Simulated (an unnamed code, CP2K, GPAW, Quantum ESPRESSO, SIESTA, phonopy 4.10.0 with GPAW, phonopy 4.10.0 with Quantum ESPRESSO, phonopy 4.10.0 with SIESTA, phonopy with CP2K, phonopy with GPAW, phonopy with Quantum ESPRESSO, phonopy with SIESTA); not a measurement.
# ScB (Pm-3m): zone-centre modes from displaced atoms

Aim: the zone-centre modes of ScB (Pm-3m) from the forces on displaced atoms, in more than one program.

Program: Quantum ESPRESSO 7.5. Level of theory: DFT LDA, scalar-relativistic, plane waves, JTH PAW pseudopotentials (first level). Results are calculated unless marked as measured.

Most raw output is cut from this account.

The structure was built from a prototype and need not be the compound's stable phase.

### 1. The starting structure

Symmetry: Pm-3m, No. 221, cubic system. Conventional cell: a = 3.232 Å, b = 3.232 Å, c = 3.232 Å, α = 90.00°, β = 90.00°, γ = 90.00°. Sc has 8 B at 2.80 Å nearest. Nearest to B lie 8 Sc at 2.80 Å. Farther neighbours are not listed.

Structure file:

```cif
data_structure
_symmetry_space_group_name_H-M 'Pm-3m'
_symmetry_Int_Tables_number 221
_cell_length_a 3.2316
_cell_length_b 3.2316
_cell_length_c 3.2316
_cell_angle_alpha 90.000
_cell_angle_beta 90.000
_cell_angle_gamma 90.000
_cell_volume 33.75
loop_
_atom_site_label
_atom_site_type_symbol
_atom_site_symmetry_multiplicity
_atom_site_Wyckoff_symbol
_atom_site_fract_x
_atom_site_fract_y
_atom_site_fract_z
_atom_site_occupancy
Sc1 Sc 1 b 0.50000 0.50000 0.50000 1
B1 B 1 a 0.00000 0.00000 0.00000 1
```

### 2. A probe with smearing

A cheap run with smearing and empty bands tells whether the crystal has a gap, which sets the smearing width and the k meshes later on.

This step: DFT LDA, scalar-relativistic, plane waves, PAW; PAW set soft_1 (unnamed code).

Input file input.yaml:

```yaml
crystal:
  lattice:
    - [3.23161, 0.0, 0.0]
    - [0.0, 3.23161, 0.0]
    - [0.0, 0.0, 3.23161]
  atoms:
    - { symbol: Sc, position: [0.5, 0.5, 0.5] }
    - { symbol: B, position: [0.0, 0.0, 0.0] }
kpoints:
  mp_grid: { grid: [6, 6, 6] }
hamiltonian:
  xc: lda
  pseudopotentials: { kind: paw, paw: { folder: soft_1 }, xc_functional: pbe }
scf:
  occupations: { method: gaussian, width: 0.1 }
output:
  forces: true
  stress: true
  eigenvalues: true
```

On the command line:

```console
$ dft run input.yaml --threads 4 --pin off --max-ram 9216MiB --backend cpu --events-out ev --progress --plain --runs-dir out
```

The job ended after 1.6 s (4 threads of Intel Xeon at 2.50GHz (Skylake/Cascade Lake), shared host; peak memory 0.29 GiB).

Worked out from the results:

| Item | Value |
| --- | --- |
| pressure | -24.09 GPa |
| volume per atom | 16.87 Å³ |
| gap on the k-mesh | 0 eV |

No gap opens on this mesh, so smearing is kept; the start stands at -24 GPa.

### 3. The level's own cell, Quantum ESPRESSO LDA

A level has its own equilibrium cell, which is sought here; levels that aren't relaxed below take the first one's cell. Plane waves with JTH PAW potentials: the basis doesn't move with the atoms and converges with the cutoff.

This step: DFT LDA, scalar-relativistic, plane waves, JTH PAW pseudopotentials (Quantum ESPRESSO 7.5).

Input file relax.py:

```python
import os
import numpy as np
from ase.io import read, write
from ase.calculators.espresso import Espresso, EspressoProfile
from ase.constraints import FixSymmetry
from ase.optimize import BFGS
from ase.filters import FrechetCellFilter

def calculator(label):
    return Espresso(profile=EspressoProfile(command='mpirun -n 4 pw.x -nk 4', pseudo_dir=os.path.abspath('pseudo')), directory=label,
                    pseudopotentials={'Sc': 'Sc.upf', 'B': 'B.upf'}, kpts=(14, 14, 14),
                    input_data=dict(ecutwfc=54.0, ecutrho=270.0, occupations='smearing', smearing='fd', degauss=0.00735, conv_thr=1e-10,
                                    mixing_beta=0.7, electron_maxstep=200, tprnfor=True, tstress=True))

atoms = read('POSCAR')
atoms.set_constraint(FixSymmetry(atoms, symprec=1e-3))
atoms.calc = calculator('relax')
opt = BFGS(FrechetCellFilter(atoms), trajectory='relax.traj')
if not opt.run(fmax=0.002, steps=80):
    raise RuntimeError('relaxation not converged')
print('cell', atoms.cell.cellpar().round(4), 'volume per atom', round(atoms.get_volume() / len(atoms), 4))
```

Input file POSCAR:

```
Sc B 
 1.0000000000000000
     3.2316099999999999    0.0000000000000000    0.0000000000000000
     0.0000000000000000    3.2316099999999999    0.0000000000000000
     0.0000000000000000    0.0000000000000000    3.2316099999999999
 Sc  B  
   1   1
Direct
  0.5000000000000000  0.5000000000000000  0.5000000000000000
  0.0000000000000000  0.0000000000000000  0.0000000000000000
```

On the command line:

```console
$ python relax.py
```

The steps of the relaxation:

```
step  energy less that of the first step (eV)  volume (Å³)
   1                                   0.0000        33.75
   2                                  -0.2523        31.99
   3                                  -0.8791        23.70
   4                                  -0.8906        24.73
   5                                  -0.8915        24.50
   6                                  -0.8915        24.50
```

```
conventional cell, symmetrised  before  after   change
                         a (Å)   3.232  2.904  -10.1 %
                         b (Å)   3.232  2.904  -10.1 %
                         c (Å)   3.232  2.904  -10.1 %
              volume (Å³/atom)   16.87  12.25  -27.4 %
```

The relaxed structure:

```xyz
2
Lattice="2.9042 0.0000 0.0000 0.0000 2.9042 0.0000 0.0000 0.0000 2.9042" Properties=species:S:1:pos:R:3 pbc="T T T"
Sc    1.4521    1.4521    1.4521
B     0.0000    0.0000    0.0000
```

Worked out from the results:

```
volume per atom : 12.25 Å³
```

The cutoff is raised for this step, since the stress converges more slowly than the forces and a low one would shrink the cell.

### 4. Displaced cells, Quantum ESPRESSO LDA (own cell)

At the zone centre all cells move alike, so single atoms of the unit cell are moved, by 0.01 Å along the few directions that symmetry leaves unlike.

Input file forces.py:

```python
import os
import numpy as np
from ase.io import read, write
from ase.calculators.espresso import Espresso, EspressoProfile
from glob import glob

def calculator(label):
    return Espresso(profile=EspressoProfile(command='mpirun -n 4 pw.x -nk 4', pseudo_dir=os.path.abspath('pseudo')), directory=label,
                    pseudopotentials={'Sc': 'Sc.upf', 'B': 'B.upf'}, kpts=(14, 14, 14),
                    input_data=dict(ecutwfc=40.0, ecutrho=200.0, occupations='smearing', smearing='fd', degauss=0.00735, conv_thr=1e-10,
                                    mixing_beta=0.7, electron_maxstep=200, tprnfor=True, tstress=False))

forces = []
for name in sorted(glob('POSCAR-*')):
    atoms = read(name, format='vasp')
    atoms.calc = calculator(name.replace('POSCAR', 'disp'))
    forces.append(atoms.get_forces())
    print(name, 'energy', round(atoms.get_potential_energy(), 6), 'eV  largest force', round(float(abs(forces[-1]).max()), 5), 'eV/A', flush=True)
np.save('forces.npy', np.array(forces))
```

Input file POSCAR:

```
Sc B 
 1.0000000000000000
     2.9042186999999990    0.0000000000000000    0.0000000000000000
     0.0000000000000000    2.9042186999999990    0.0000000000000000
     0.0000000000000000    0.0000000000000000    2.9042186999999990
 Sc  B  
   1   1
Direct
  0.5000000000000000  0.5000000000000000  0.5000000000000000
  0.0000000000000000  0.0000000000000000  0.0000000000000000
```

Input file displace.py:

```python
import phonopy
from phonopy.interface.calculator import read_crystal_structure, write_supercells_with_displacements

cell, info = read_crystal_structure('POSCAR', interface_mode='vasp')
ph = phonopy.Phonopy(cell, supercell_matrix=[1, 1, 1], primitive_matrix='P')
ph.generate_displacements(distance=0.01)
write_supercells_with_displacements('vasp', ph.supercell, ph.supercells_with_displacements)
ph.save('phonopy_disp.yaml')
print(len(ph.supercells_with_displacements), 'displaced supercells of', len(ph.supercell), 'atoms')
```

On the command line:

```console
$ python displace.py
$ python forces.py
```

The largest force component is 0.042 eV/Å. The forces are taken at 40 Ry, well under the cutoff of the relaxation, so they carry a larger basis error.

### 5. Force constants by phonopy, Quantum ESPRESSO LDA (own cell)

Forces over shifts give the constants, symmetry fills in the rest, and the drift of the forces is removed so that the acoustic modes vanish at Γ.

Input file phonons.py:

```python
import numpy as np
import phonopy

ph = phonopy.load('phonopy_disp.yaml', produce_fc=False, is_nac=False)
f = np.load('forces.npy')
ph.forces = f - f.mean(axis=1, keepdims=True)
ph.produce_force_constants()
ph.symmetrize_force_constants()
ph.run_qpoints([[0, 0, 0]])
print('THz', np.round(ph.qpoints.frequencies[0], 3))
ph.set_irreps([0, 0, 0], degeneracy_tolerance=0.05)
ph.show_irreps()
```

On the command line:

```console
$ python phonons.py
```

Numbers from this step:

```
highest optical zone-centre mode (no LO-TO term) : 361.2 cm⁻¹
lowest optical zone-centre mode                  : 361.2 cm⁻¹
```

No LO-TO term; unit eigenvectors of the mass-weighted matrix. The modes at Γ (shares of kinetic energy by element, %):

```
mode  frequency (cm⁻¹)  symmetry  Sc %  B %
   1               0.0       T1u    81   19
   2               0.0       T1u    81   19
   3               0.0       T1u    81   19
   4             361.2       T1u    19   81
   5             361.2       T1u    19   81
   6             361.2       T1u    19   81
```

Displacements in mode 4 (361.2 cm⁻¹), the largest set to 1:
```
Sc1  0.00  0.00 -0.24
B2   0.00  0.00  1.00
```

The lowest optical mode at Γ lies at 361 cm⁻¹.

### 6. The level's own cell, GPAW LDA

A level has its own equilibrium cell, which is sought here; levels that aren't relaxed below take the first one's cell. Plane waves don't move with the atoms and converge with the cutoff; the PAW setups add fixed atomic parts.

This step: DFT LDA, scalar-relativistic, plane waves, GPAW PAW setups (GPAW 26.7.0).

Input file relax.py:

```python
import os
import numpy as np
from ase.io import read, write
from gpaw import GPAW, PW, FermiDirac
from ase.constraints import FixSymmetry
from ase.optimize import BFGS
from ase.filters import FrechetCellFilter

def calculator(label):
    return GPAW(mode=PW(850), xc='LDA', kpts={'size': (14, 14, 14), 'gamma': True}, occupations=FermiDirac(0.1),
                convergence={'forces': 1e-4, 'density': 1e-7}, maxiter=200, txt=label + '.txt')

atoms = read('POSCAR')
atoms.set_constraint(FixSymmetry(atoms, symprec=1e-3))
atoms.calc = calculator('relax')
opt = BFGS(FrechetCellFilter(atoms), trajectory='relax.traj')
if not opt.run(fmax=0.002, steps=80):
    raise RuntimeError('relaxation not converged')
print('cell', atoms.cell.cellpar().round(4), 'volume per atom', round(atoms.get_volume() / len(atoms), 4))
```

POSCAR is that of step 4.

On the command line:

```console
$ mpirun -n 4 gpaw python relax.py
```

Little changed from the start: no atom moved by 0.005 Å and no cell edge by 0.1 %.

Worked out from the results:

* volume per atom: 12.22 Å³

Its volume is 0.2 % below that of the first level. The cutoff is raised for this step, since the stress converges more slowly than the forces and a low one would shrink the cell.

### 7. Forces on displaced atoms, GPAW LDA (own cell)

Input file forces.py:

```python
import os
import numpy as np
from ase.io import read, write
from gpaw import GPAW, PW, FermiDirac
from glob import glob
from ase.parallel import parprint, world

def calculator(label):
    return GPAW(mode=PW(650), xc='LDA', kpts={'size': (14, 14, 14), 'gamma': True}, occupations=FermiDirac(0.1),
                convergence={'forces': 1e-4, 'density': 1e-7}, maxiter=200, txt=label + '.txt')

forces = []
for name in sorted(glob('POSCAR-*')):
    atoms = read(name, format='vasp')
    atoms.calc = calculator(name.replace('POSCAR', 'disp'))
    forces.append(atoms.get_forces())
    parprint(name, 'energy', round(atoms.get_potential_energy(), 6), 'eV  largest force', round(float(abs(forces[-1]).max()), 5), 'eV/A', flush=True)
if world.rank == 0:
    np.save('forces.npy', np.array(forces))
```

Input file POSCAR:

```
Sc B 
 1.0000000000000000
     2.9018265000000003    0.0000000000000000    0.0000000000000000
     0.0000000000000000    2.9018265000000003    0.0000000000000000
     0.0000000000000000    0.0000000000000000    2.9018265000000003
 Sc  B  
   1   1
Direct
  0.5000000000000000  0.5000000000000000  0.5000000000000000
  0.0000000000000000  0.0000000000000000  0.0000000000000000
```

displace.py is that of step 4.

On the command line:

```console
$ python displace.py
$ mpirun -n 4 gpaw python forces.py
```

Numbers from this step:

```yaml
net_force_left_over_by_displaced_cell: 0, 0 eV/Å
```

The largest force component is 0.042 eV/Å. The forces are taken at 650 eV, well under the cutoff of the relaxation, so they carry a larger basis error.

### 8. Force constants by phonopy, GPAW LDA (own cell)

phonons.py is that of step 5.

On the command line:

```console
$ python phonons.py
```

Numbers from this step:

| Quantity | Value |
| --- | --- |
| highest optical zone-centre mode (no LO-TO term) | 361.1 cm⁻¹ |
| lowest optical zone-centre mode | 361.1 cm⁻¹ |

No LO-TO term; unit eigenvectors of the mass-weighted matrix. Modes at Γ, with each element's share of the kinetic energy:

```
mode  frequency (cm⁻¹)  symmetry  Sc %  B %
   1               0.0       T1u    81   19
   2               0.0       T1u    81   19
   3               0.0       T1u    81   19
   4             361.1       T1u    19   81
   5             361.1       T1u    19   81
   6             361.1       T1u    19   81
```

The highest optical mode goes from 361.2 cm⁻¹ in the first level to 361.1 cm⁻¹, in a cell 0.2 % smaller.

### 9. The two compared: Quantum ESPRESSO LDA JTH PAW 40 (own cell) and GPAW LDA 650 (own cell)

Modes are matched by rank at each shared wavevector, so modes of unlike symmetry can be paired where their order differs.

Worked out from the results:

```
root-mean-square difference : 0.17 cm⁻¹
largest difference          : 0.17 cm⁻¹
```

Mode numbers are those of the first run; the acoustic modes at Γ are left out. Frequencies side by side, by row:

```
q (reciprocal lattice)  mode  Quantum ESPRESSO LDA JTH PAW 40 (own cell) (cm⁻¹)  GPAW LDA 650 (own cell) (cm⁻¹)
                 0 0 0     4                                              361.2                           361.1
                 0 0 0     5                                              361.2                           361.1
                 0 0 0     6                                              361.2                           361.1
```

The largest difference on the solved modes is 0.17 cm⁻¹, 0.047 % of the first level's highest frequency.

### 10. Displaced cells, SIESTA LDA DZP

Strictly confined atomic orbitals (DZP) keep the basis small; forces then carry an error of the basis and a ripple from the real-space grid.

This step: DFT LDA, numerical atomic orbitals (DZP), PseudoDojo norm-conserving pseudopotentials converted to PSML (SIESTA 5.4.2).

Input file forces.py:

```python
import os
import numpy as np
from ase.io import read, write
from ase.units import Rydberg
from ase.calculators.siesta import Siesta
from ase.calculators.siesta.parameters import Species
from glob import glob

def calculator(label):
    return Siesta(label='siesta', directory=label, command='mpirun -n 4 siesta < PREFIX.fdf > PREFIX.out', xc='PW92', basis_set='DZP',
                  energy_shift=0.005 * Rydberg, mesh_cutoff=800 * Rydberg, spin='non-polarized', pseudo_path=os.path.abspath('pseudo'), symlink_pseudos=True,
                  species=[Species(symbol=e, basis_set='DZP', pseudopotential=e + '.psml') for e in ['Sc', 'B']],
                  fdf_arguments={'kgrid.MonkhorstPack': ['14 0 0 0.0', '0 14 0 0.0', '0 0 14 0.0'], 'SCF.DM.Tolerance': 1e-6, 'MaxSCFIterations': 200, 'SCF.MustConverge': True,
                                 'ElectronicTemperature': '0.1 eV', 'SCF.Mixer.Weight': 0.2, 'SCF.Mixer.History': 8, 'Diag.ParallelOverK': True,
                                 'Grid.CellSampling': ['0.5 0.5 0.0', '0.5 0.0 0.5', '0.0 0.5 0.5']})

forces = []
for name in sorted(glob('POSCAR-*')):
    atoms = read(name, format='vasp')
    atoms.calc = calculator(name.replace('POSCAR', 'disp'))
    forces.append(atoms.get_forces())
    print(name, 'energy', round(atoms.get_potential_energy(), 6), 'eV  largest force', round(float(abs(forces[-1]).max()), 5), 'eV/A', flush=True)
np.save('forces.npy', np.array(forces))
```

Input file POSCAR:

```
Sc B 
 1.0000000000000000
     2.9042186999999990    0.0000000000000000    0.0000000000000000
     0.0000000000000000    2.9042186999999990    0.0000000000000000
     0.0000000000000000    0.0000000000000000    2.9042186999999990
 Sc  B  
   1   1
Direct
  0.5000000000000000  0.5000000000000000  0.5000000000000000
  0.0000000000000000  0.0000000000000000  0.0000000000000000
```

displace.py is that of step 7.

On the command line:

```console
$ python displace.py
$ python forces.py
```

Worked out from the results:

- net force left over, by displaced cell: 1.70e-4, 2.30e-4 eV/Å

The largest force component is 0.039 eV/Å.

### 11. From forces to phonons, SIESTA LDA DZP

phonons.py is that of step 8.

On the command line:

```console
$ python phonons.py
```

Worked out from the results:

- highest optical zone-centre mode (no LO-TO term): 350.1 cm⁻¹
- lowest optical zone-centre mode: 350.1 cm⁻¹

No LO-TO term; unit eigenvectors of the mass-weighted matrix. Modes at Γ, with each element's share of the kinetic energy:

```
mode  frequency (cm⁻¹)  symmetry  Sc %  B %
   1               0.0       T1u    81   19
   2               0.0       T1u    81   19
   3               0.0       T1u    81   19
   4             350.1       T1u    19   81
   5             350.1       T1u    19   81
   6             350.1       T1u    19   81
```

The highest optical mode goes from 361 cm⁻¹ in the first level to 350 cm⁻¹ in the same cell.

### 12. The two compared: Quantum ESPRESSO LDA JTH PAW 40 (own cell) and SIESTA LDA DZP

Numbers from this step:

```
root-mean-square difference : 11.17 cm⁻¹
largest difference          : 11.17 cm⁻¹
```

Optical modes, paired by symmetry label. Frequencies side by side, by row:

```
q (reciprocal lattice)  mode  Quantum ESPRESSO LDA JTH PAW 40 (own cell) (cm⁻¹)  SIESTA LDA DZP (cm⁻¹)
                 0 0 0     4                                              361.2                  350.1
                 0 0 0     5                                              361.2                  350.1
                 0 0 0     6                                              361.2                  350.1
```

The largest difference on the solved modes is 11.2 cm⁻¹, 3.1 % of the first level's highest frequency, on a mode that goes from 361 to 350 cm⁻¹.

### 13. Displaced cells, GPAW LDA dzp

Atomic orbitals (dzp) on a grid make a smaller and less complete basis than plane waves.

This step: DFT LDA, scalar-relativistic, numerical atomic orbitals (dzp), GPAW PAW setups (GPAW 26.7.0).

Input file forces.py:

```python
import os
import numpy as np
from ase.io import read, write
from gpaw import GPAW, FermiDirac
from glob import glob
from ase.parallel import parprint, world

def calculator(label):
    return GPAW(mode='lcao', basis='dzp', h=0.14, xc='LDA', kpts={'size': (14, 14, 14), 'gamma': True},
                occupations=FermiDirac(0.1), convergence={'density': 1e-7}, maxiter=200, txt=label + '.txt')

forces = []
for name in sorted(glob('POSCAR-*')):
    atoms = read(name, format='vasp')
    atoms.calc = calculator(name.replace('POSCAR', 'disp'))
    forces.append(atoms.get_forces())
    parprint(name, 'energy', round(atoms.get_potential_energy(), 6), 'eV  largest force', round(float(abs(forces[-1]).max()), 5), 'eV/A', flush=True)
if world.rank == 0:
    np.save('forces.npy', np.array(forces))
```

POSCAR is that of step 10.

displace.py is that of step 10.

On the command line:

```console
$ python displace.py
$ mpirun -n 4 gpaw python forces.py
```

Hardware: 4 MPI ranks.

The run was cut off at its time limit.

The time allotted to this level ran out, so this level gives no phonons.

(Part 1 of 2 ends here.)

[Host names and launcher messages were left out of these logs when they were recorded.]

[Logs are printed without paths, hosts, clocks, repeated set-up lines and the standing remarks that a program may print on its own settings, such as how far it seeks lower states.]

[Hosts, paths, dates, database ids (printed as entryN), source tags and the programs' standing remarks are cut or masked in the printed files.]
